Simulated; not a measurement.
## Band gap of GeH (chair monolayer) from density functionals to GW

Aim: the gap of GeH (chair monolayer) at several levels of theory on one structure, with the time that each takes.

Method: density functionals, hybrids and G0W0, plane waves, PAW.

## (1) The starting structure

The cell holds 4 atoms: 2 Ge and 2 H. Cell: a = 4.043 Å, b = 4.043 Å, c = 30.900 Å, α = 90.0°, β = 90.0°, γ = 120.0°. Vacuum lies along c.

The structure was relaxed with PBE-D3(BJ). The runs that relaxed it are not among those shown. The Coulomb interaction is cut off across the vacuum.

## (2) PBE on the 6×6×1 mesh

The cheap functional maps the bands first; the places of the edges decide which points the dearer methods must see.

This step: DFT, PBE, plane waves, PAW; PAW set soft_1.

Input file input.yaml:

```yaml
crystal:
  lattice:
    - [4.0431653159, 0.0, 0.0]
    - [-2.0215826579, 3.5014838753, 0.0]
    - [0.0, 0.0, 30.9]
  atoms:
    - { symbol: Ge, position: [0.3333333333, 0.6666666667, 0.5119965638] }
    - { symbol: Ge, position: [0.6666666667, 0.3333333333, 0.4880034362] }
    - { symbol: H, position: [0.3333333333, 0.6666666667, 0.5621445793] }
    - { symbol: H, position: [0.6666666667, 0.3333333333, 0.4378554207] }
  periodic: [true, true, false]
kpoints:
  mp_grid: { grid: [6, 6, 1] }
  band_path:
    path:
      - [0, 0, 0]
      - [0.5, 0, 0]
      - [0.3333333333333, 0.3333333333333, 0]
      - [0, 0, 0]
    npoints: 10
hamiltonian:
  xc: pbe
  pseudopotentials: { kind: paw, paw: { folder: soft_1 } }
scf:
  occupations: { method: fermi_dirac, width: 0.02 }
  n_extra_bands: 5
output:
  eigenvalues: true
  forces: true
  stress: true
  write_density: true
  write_potential: true
  elf: true
  volumetric_format: npy
```

Launch:

```bash
$ dft run input.yaml --threads 4 --pin off --max-ram 17510MiB --backend cpu --events-out ev --progress --plain --runs-dir out
```

Numbers of over 12 decimals in the logs are rounded to 6 here.

The program printed:

```text
scf.n_extra_bands = 5 over 15 filled bands (N_el = 30.0): the run solves 20 bands
Engine: dft, x86_64-unknown-linux-gnu
Pseudopotentials: kind: paw
Pseudopotential: Ge, paw, valence charge 14, recommended cutoff 420 eV (normal), soft_1/Ge.paw
Pseudopotential: H, paw, valence charge 1, recommended cutoff 420 eV (normal), soft_1/H.paw
Functional definition: PBE
  parameter kappa = 0.804
  parameter beta = 0.066725
  exchange = pbe_x(kappa = kappa, mu = beta*pi^2/3)
  correlation = pbe_c(beta = beta)
Crystal: 4 atoms, lattice volume = 437.454 Å³
Basis set: ecut = 420 eV, 8575 PW (Γ), exchange–correlation on 60×60×432 points (8 copies of the dense FFT grid, shifted against one another)
Bands: 20, of which v1, the nominal top of the filled ones, is band 15 counted from 1 (14 counted from 0)
Symmetry: 12 space group operations
Space group: P-3m1 (ITA 164), of the structure as read, at distance tolerance 7.6e-5 Å
k-points: 7 of 36
Non-local potential: Ge, projectors of the file, l = 0: 2, l = 1: 2, l = 2: 3, l = 3: 1
Non-local potential: H, projectors of the file, l = 0: 2, l = 1: 1
PAW form: soft (Blöchl's): semilocal exchange-correlation on the pseudo side does not see the compensation charge
PAW one-centre angular grid: Ge, 590 points (default); XC on 64 Gauss nodes
PAW one-centre angular grid: H, 110 points (default); XC on 64 Gauss nodes
Initial density: superposition of atomic densities (neutral atoms: chi_scale 0, normalization atom)
Initial wavefunctions: pseudopotential atomic-orbital guess
Functional: x = pbe(κ = 0.804, μ = 0.219515), c = pbe(β = 0.066725)
SCF iter   1: F=—  HF=-8621.824681 eV  |F-HF|=—  |Δ(HF+E_count)|=         —  Δρ=2.22e-2  dr2=1.83e0  ethr=3.10e-3  ⟨swp⟩=10.4  Hψ=934  notcnv=0
preconditioner: auto → none  [insulator: Δε(μ)=1.178 eV  Ē_g=10.029 eV  σ=0.020 eV  W_gap=1.00  n_scr=16 (ndim 8)  ℏωp=5.6 eV  f_vac=0.792  D(μ)=0.00/eV (n_scr^D=0)  ε∞_Penn≈1.3]
SCF iter   2: F=—  HF=-8621.358039 eV  |F-HF|=—  |Δ(HF+E_count)|=   4.67e-1  Δρ=8.44e-3  dr2=2.53e-1  ethr=3.10e-3  ⟨swp⟩=3.1  Hψ=265  notcnv=0  defer=7
SCF iter   3: F=—  HF=-8621.301753 eV  |F-HF|=—  |Δ(HF+E_count)|=   5.63e-2  Δρ=1.30e-3  dr2=5.26e-3  ethr=8.42e-4  ⟨swp⟩=4.0  Hψ=265  notcnv=0  defer=7
SCF iter   4: F=—  HF=-8621.300119 eV  |F-HF|=—  |Δ(HF+E_count)|=   1.63e-3  Δρ=4.61e-4  dr2=3.67e-4  ethr=1.75e-5  ⟨swp⟩=3.3  Hψ=250  notcnv=0  defer=7
SCF iter   5: F=—  HF=-8621.300257 eV  |F-HF|=—  |Δ(HF+E_count)|=   1.38e-4  Δρ=5.93e-5  dr2=1.09e-5  ethr=1.22e-6  ⟨swp⟩=2.3  Hψ=228  notcnv=0  defer=7
SCF iter   6: F=—  HF=-8621.300256 eV  |F-HF|=—  |Δ(HF+E_count)|=   5.77e-7  Δρ=2.28e-5  dr2=1.49e-6  ethr=3.63e-8  ⟨swp⟩=3.0  Hψ=272  notcnv=0  defer=7
SCF iter   7: F=-8621.300256 eV  HF=-8621.300256 eV  |F-HF|=7.93e-9  |Δ(HF+E_count)|=   4.59e-7  Δρ=3.49e-6  dr2=3.70e-8  ethr=3.33e-10  ⟨swp⟩=21.7  Hψ=1534  notcnv=0
SCF 1 converged in 7 iterations: F = -8621.300256 eV  dr2 = 3.70e-8
[...]
NSCF: frozen V_eff on 31 k-points
WARN: The output density's exchange-correlation potential varies sharply where the density is thin. Do not read a vacuum level from v_tot or v_xc, or from such a field of the output density. On a cell that repeats whose density bears no net charge and no dipole along the vacuum's axis use v_es (v_loc + v_h of the components); under efield.dipole_correction with no amplitude use v_es + v_field, which holds any externa [...]
SCF converged after 7 iterations
Free energy (F): -8621.300256 eV
Harris-Foulkes:  -8621.300256 eV  (|F-HF|=7.93e-9)
Internal energy: -8621.300256 eV  (E = F + TS)
E sigma→0 (E₀):  -8621.300256 eV
Fermi energy:    -4.325509 eV
--- Per-component energies (eV) ---
  E_band       = -673.029442
  E_kinetic    = 210.767142
  E_local      = -44079.379839  (includes V_loc(G=0)·N_el)
  E_nonlocal   = 438.343224
  E_hartree    = 21748.348920
  E_xc         = -159.686582
  E_vxc        = -151.308490  (∫ρ·V_xc dr)
  E_paw        = -4029.903008  (= ΣΔE_a)
  E_vpaw       = -588.135724  (= ΣTr[D̂ρ^β])
  E_aug_tail   = -0.001846  (compensation charges beyond the density's cutoff)
  E_ewald      = 17250.211733
  E_smearing   = -0.000000  (= −TS)
  E_closure    = 0.000000  (closes the sum)
  Σ components = -8621.300256   (vs F -8621.300256, Δ=0.00e0)
--- Forces (eV/Å), atoms counted from 1 ---
  atom   1  Ge    -0.00000000     0.00000000     0.00745125
  atom   2  Ge     0.00000000    -0.00000000    -0.00745125
  atom   3  H      0.00000000     0.00000000     0.01759080
  atom   4  H     -0.00000000    -0.00000000    -0.01759080
  max |Σ_I F_I| component: 9.25e-18 eV/Å
--- 2D stress c σ (N/m, compression-positive) ---
        0.410945       0.000000       0.000000
        0.000000       0.410945       0.000000
        0.000000       0.000000       0.000000
  P = ½ c Tr σ = 0.4109 N/m
--- Band table (eV; the first three rows and the last of 7) ---
  k-point 0: bands = [... 11 lower, -11.1265, -7.3873, -4.8845, -4.8845, -3.7804, -1.1088 (-1.1088°), -0.7353, -0.7353, ... 1 higher]
  k-point 1: bands = [... 11 lower, -11.1720, -7.4174, -6.8983, -5.4042, -2.4412, -0.8710 (-0.8710°), -0.7338 (-0.7338°), 0.0902, ... 1 higher]
  k-point 2: bands = [... 11 lower, -11.7382, -8.3361, -7.5320, -6.1237, -2.7966, -0.6773, -0.2744 (-0.2743°), 0.7173, ... 1 higher]
  k-point 6: bands = [... 11 lower, -13.3103, -8.1393, -7.9512, -7.9512, -0.5610, -0.3289, -0.3289, 1.9616, ... 1 higher]
  ° read free of the cell's end (the report's vacuum.weakly_bound_levels)
```

Elapsed: 1.2 s, on 4 threads of AMD EPYC 9R45, shared host; peak memory 0.73 GiB.

Reading the cycles: dr2 is the Hartree energy of the density residual (eV), the measure of convergence; HF is the Harris–Foulkes estimate of the energy, which meets the free energy F at convergence.

Numbers from this step:

```yaml
filled_bands: 15
gap: 1.104 eV
valence_top_at: Γ
conduction_bottom_at: Γ
least_direct_gap: 1.104 eV
cell_height: 30.90 Å
thickness_between_outer_atoms: 3.841 Å
ionisation_potential_top_face: 4.884 eV
electron_affinity_top_face: 3.780 eV
```

The gap is direct, at Γ.

## (3) PBE+SOC on the 6×6×1 mesh

The many-body steps leave out spin-orbit coupling, so its effect is taken from a two-component run, with twice the bands.

This step: DFT, PBE with spin-orbit coupling, plane waves, PAW; PAW set soft_1.

Edit input.yaml of step 2 so:

```diff
@@ -14,14 +14,13 @@
   band_path:
-    path:
-      - [0, 0, 0]
-      - [0.5, 0, 0]
-      - [0.3333333333333, 0.3333333333333, 0]
-      - [0, 0, 0]
-    npoints: 10
+    path: [[0.0, 0.0, 0.0], [0.5, 0.0, 0.0], [0.3333333333, 0.3333333333, 0.0]]
+    npoints: 1
 hamiltonian:
   xc: pbe
-  pseudopotentials: { kind: paw, paw: { folder: soft_1 } }
+  pseudopotentials: { kind: paw_fr, paw: { folder: soft_1 } }
 scf:
   occupations: { method: fermi_dirac, width: 0.02 }
-  n_extra_bands: 5
+  n_extra_bands: 10
+magnetization:
+  noncollinear: true
+  spin_orbit: true
 output:
@@ -30,5 +29 @@
   stress: true
-  write_density: true
-  write_potential: true
-  elf: true
-  volumetric_format: npy
```

The program printed:

```text
[...]
non-collinear run that drives no moment, with spin-orbit: no starting moment large enough to seed its density (crystal.atoms[].spin), no starting occupations that ask for one, no magnetisation constraint and no magnetic field, so the semilocal B_xc is pinned to zero
Crystal: 4 atoms, lattice volume = 437.454 Å³
Basis set: ecut = 420 eV, 8575 PW (Γ), exchange–correlation on 60×60×432 points (8 copies of the dense FFT grid, shifted against one another)
Bands: 40, of which v1, the nominal top of the filled ones, is band 30 counted from 1 (29 counted from 0)
Symmetry: 12 space group operations + 12 with time reversal
[...]
k-points: 7 of 36
Projection manifold: j_resolved (fully-relativistic pseudo-atomic orbitals)
[...]
atom   2  Ge     0.00000000    -0.00000000    -0.00788402
  atom   3  H      0.00000000     0.00000000     0.01577836
  atom   4  H     -0.00000000    -0.00000000    -0.01577836
  max |Σ_I F_I| component: 3.61e-20 eV/Å
--- 2D stress c σ (N/m, compression-positive) ---
        0.404332       0.000000       0.000000
        0.000000       0.404332       0.000000
        0.000000       0.000000       0.000000
  P = ½ c Tr σ = 0.4043 N/m
--- Band table (eV; the first three rows and the last of 7) ---
  k-point 0: bands = [... 26 lower, -4.9789, -4.9789, -4.7899, -4.7899, -3.7794, -3.7794, -1.1145 (-1.1145°), -1.1145 (-1.1145°), ... 6 higher]
  k-point 1: bands = [... 26 lower, -6.8982, -6.8982, -5.4028, -5.4028, -2.4416, -2.4416, -0.8720 (-0.8720°), -0.8720 (-0.8720°), ... 6 higher]
  k-point 2: bands = [... 26 lower, -7.5342, -7.5342, -6.1225, -6.1225, -2.7959, -2.7959, -0.6766, -0.6766, ... 6 higher]
  k-point 6: bands = [... 26 lower, -7.9628, -7.9628, -7.9287, -7.9287, -0.5605, -0.5605, -0.3408, -0.3408, ... 6 higher]
  ° read free of the cell's end (the report's vacuum.weakly_bound_levels)
[key lines of the parts left out:]
SCF converged after 7 iterations
Magnetization: |M| = 0.0000 μB,  M = (+0.0000, +0.0000, +0.0000) μB
Free energy (F): -8621.498322 eV
Fermi energy:    -4.284632 eV
```

The job ended after 3.9 s (4 threads; peak memory 1.5 GiB; 15 s of CPU time).

Numbers from this step:

* gap: 1.010 eV
* valence top at: Γ
* conduction bottom at: Γ
* least direct gap: 1.010 eV
* cell height: 30.90 Å
* thickness between outer atoms: 3.841 Å
* ionisation potential (top face): 4.790 eV
* electron affinity (top face): 3.779 eV

The gap stands −0.09 eV against PBE.

## (4) HSE06 on the 3×3×1 mesh

HSE06 mixes in a quarter of exact exchange at short range. Exchange couples all pairs of k points, which makes a full band path dear, so levels are read on the mesh and at chosen points.

This step: DFT, HSE06, plane waves, PAW; PAW set soft_1.

Edit input.yaml of step 3 so:

```diff
@@ -12,3 +12,3 @@
 kpoints:
-  mp_grid: { grid: [6, 6, 1] }
+  mp_grid: { grid: [3, 3, 1] }
   band_path:
@@ -17,13 +17,8 @@
 hamiltonian:
-  xc: pbe
-  pseudopotentials: { kind: paw_fr, paw: { folder: soft_1 } }
+  xc: hse06
+  pseudopotentials: { kind: paw, paw: { folder: soft_1 } }
 scf:
-  occupations: { method: fermi_dirac, width: 0.02 }
-  n_extra_bands: 10
-magnetization:
-  noncollinear: true
-  spin_orbit: true
+  occupations: { method: fixed }
+  n_extra_bands: 5
 output:
   eigenvalues: true
-  forces: true
-  stress: true
```

The program printed:

```text
[...]
davidson cushion auto → on  (no smearing: the cushion is to keep the highest requested band from converging to the state above it; pin scf.eigensolver.cushion to override)
Crystal: 4 atoms, lattice volume = 437.454 Å³
Basis set: ecut = 420 eV, 8575 PW (Γ)
Bands: 20, of which v1, the nominal top of the filled ones, is band 15 counted from 1 (14 counted from 0)
[... 1 set-up line as in the run before ...]
[...]
k-points: 3 of 9
[...]
Internal energy: -8622.819229 eV  (E = F + TS)
E sigma→0 (E₀):  -8622.819229 eV
Fermi energy:    -5.275886 eV
[...]
--- Band table (eV) ---
  k-point 0: bands = [... 11 lower, -12.1067, -8.0837, -5.2759, -5.2759, -3.2914, -0.8063, -0.3528, -0.2461, ... 1 higher]
  k-point 1: bands = [... 11 lower, -12.7220, -9.0200, -8.2376, -6.6003, -2.3884, -0.2689, 0.1731, 0.9090, ... 1 higher]
  k-point 2: bands = [... 11 lower, -14.4441, -8.7279, -8.6777, -8.6777, -0.1886, 0.1793, 0.1793, 2.5545, ... 1 higher]
  the weakly bound empty levels are not read free of the cell's end (exact_exchange)
[key lines of the parts left out:]
Free energy (F): -8622.819229 eV
```

The job ended after 9.5 s (4 threads; peak memory 1 GiB; 32 s of CPU time).

This step gave:

| Item | Value |
| --- | --- |
| gap | 1.984 eV |
| valence top at | Γ |
| conduction bottom at | Γ |
| least direct gap | 1.984 eV |
| ionisation potential (top face) | 5.276 eV |
| electron affinity (top face) | 3.291 eV |

The gap stands +0.88 eV against PBE.

## (5) G0W0@PBE, 3×3×1 mesh, 351 empty bands, screening to 50 eV, PAW set soft_1 files

G0W0 replaces the xc potential by the self-energy, built once from these orbitals. Only a window of levels is corrected, while the sums run over the empty bands that the input names. This step takes PAW set soft_1 files.

This step: G0W0 on PBE, plane waves, PAW; PAW set soft_1.

Edit input.yaml of step 4 so:

```diff
@@ -13,7 +13,4 @@
   mp_grid: { grid: [3, 3, 1] }
-  band_path:
-    path: [[0.0, 0.0, 0.0], [0.5, 0.0, 0.0], [0.3333333333, 0.3333333333, 0.0]]
-    npoints: 1
 hamiltonian:
-  xc: hse06
+  xc: pbe
   pseudopotentials: { kind: paw, paw: { folder: soft_1 } }
@@ -21,4 +18,8 @@
   occupations: { method: fixed }
-  n_extra_bands: 5
-output:
-  eigenvalues: true
+  convergence: { dr2_threshold: 1.0e-10 }
+gw:
+  n_empty_bands: 351
+  ecut_chi: 50.0
+  qp_bands: [v2, c2]
+  qp_kpoints: band_edges
+  screening: { model: contour_deformation }
```

The program printed:

```text
[...]
Crystal: 4 atoms, lattice volume = 437.454 Å³
Basis set: ecut = 420 eV, 8575 PW (Γ)
Bands: 19, of which v1, the nominal top of the filled ones, is band 15 counted from 1 (14 counted from 0)
[... 1 set-up line as in the run before ...]
[...]
k-points: 3 of 9
[...]
0    16     -3.7236    -9.6294    -3.7803   -13.9437  0.6855    -3.1660    -3.1895  root
     0    17     -1.0820    -3.2046    -2.6868    -6.0481  0.7368    -0.9236    -0.9252  root
     1    14     -7.4765   -16.1348     2.9810   -12.6572  0.6623    -7.9940    -7.9732  root
     1    15     -6.0460   -15.4134     2.1208   -13.0719  0.6703    -6.2699    -6.2667  root
     1    16     -2.7267    -7.3909    -3.8219   -11.4765  0.6876    -2.4582    -2.4632  root
     1    17     -0.6316    -4.6091    -3.5716    -8.3877  0.6868    -0.4259    -0.4246  root
[key lines of the parts left out:]
SCF converged after 9 iterations
Free energy (F): -8620.936035 eV
Fermi energy:    -4.802616 eV
```

It took 6.4 s on 4 threads; peak memory 1.8 GiB.

Numbers from this step:

- bands summed: 366
- plane waves in the screening matrix: 365
- G0W0 gap on the mesh: 1.766 eV
- k of the valence top: 0, 0, 0
- k of the conduction bottom: 0, 0, 0
- starting gap on the mesh: 1.079 eV
- least direct G0W0 gap on the computed points: 1.766 eV

The gap on the mesh goes from 1.08 eV to 1.77 eV, a correction of +0.69 eV. Between the two edge states, bare exchange in place of the xc potential would open the gap by 6.33 eV, and correlation takes back 5.64 eV. The start differs from the 1.10 eV found before because the density comes from another mesh.

## (6) The ladder

Times are wall times on 4 threads of AMD EPYC 9R45, shared host, good to a factor of about two. G0W0 rows are gaps on the mesh, lowered by the amount that the mesh misses the start's edges, a rough step that assumes the same correction there, and left as they are where G0W0 moved an edge. Each GW time includes its own self-consistent start, and the row with a band path holds that path's cost.

```
   level   mesh  empty bands, cutoff  gap (eV)  least direct gap (eV)   time
     PBE  6×6×1                    -      1.10                   1.10  1.2 s
 PBE+SOC  6×6×1                    -      1.01                   1.01  3.9 s
   HSE06  3×3×1                    -      1.98                   1.98  9.5 s
G0W0@PBE  3×3×1           351, 50 eV      1.77                      -  6.4 s
```

## (7) Outcome

* PBE: 1.10 eV
* PBE+SOC: 1.01 eV
* HSE06: 1.98 eV
* G0W0@PBE: 1.77 eV (366 bands)
* how G0W0 is read: gap on the mesh, lowered by the amount that the mesh misses the start's edges, a rough step that assumes the same correction there
* known limits: not at the basis limit; coarse mesh for a sheet; no spin-orbit coupling

In words: The lowest rung within 0.25 eV of G0W0@PBE is HSE06 (1.98 eV). Of the functionals, HSE06 lies nearest G0W0@PBE (+0.22 eV). Spin-orbit coupling changes the PBE gap by −0.09 eV; only rows marked SOC hold it. Bands and cutoff are finite, so the gap is not at the basis limit. The miss can reach some tenths of an eV and take either sign; the mesh is an error of its own. The mesh in the plane is coarse for a sheet; gap and any exciton binding can still move on denser ones.

[Paths, hosts, dates, memory and timing lines, banners, echoed tables and standing remarks are left out of the program output.]

[Logs are printed without paths, hosts, clocks, repeated set-up lines and the standing remarks that a program may print on its own settings, such as how far it seeks lower states.]

[Runs of the session that timed out or met a known fault of the program may be left out.]

[Cells called generated may have been cut or substituted from an entry of the Crystallography Open Database or the Materials Project.]

[Hosts, paths, dates, database ids (printed as entryN), source tags and the programs' standing remarks are cut or masked in the printed files.]
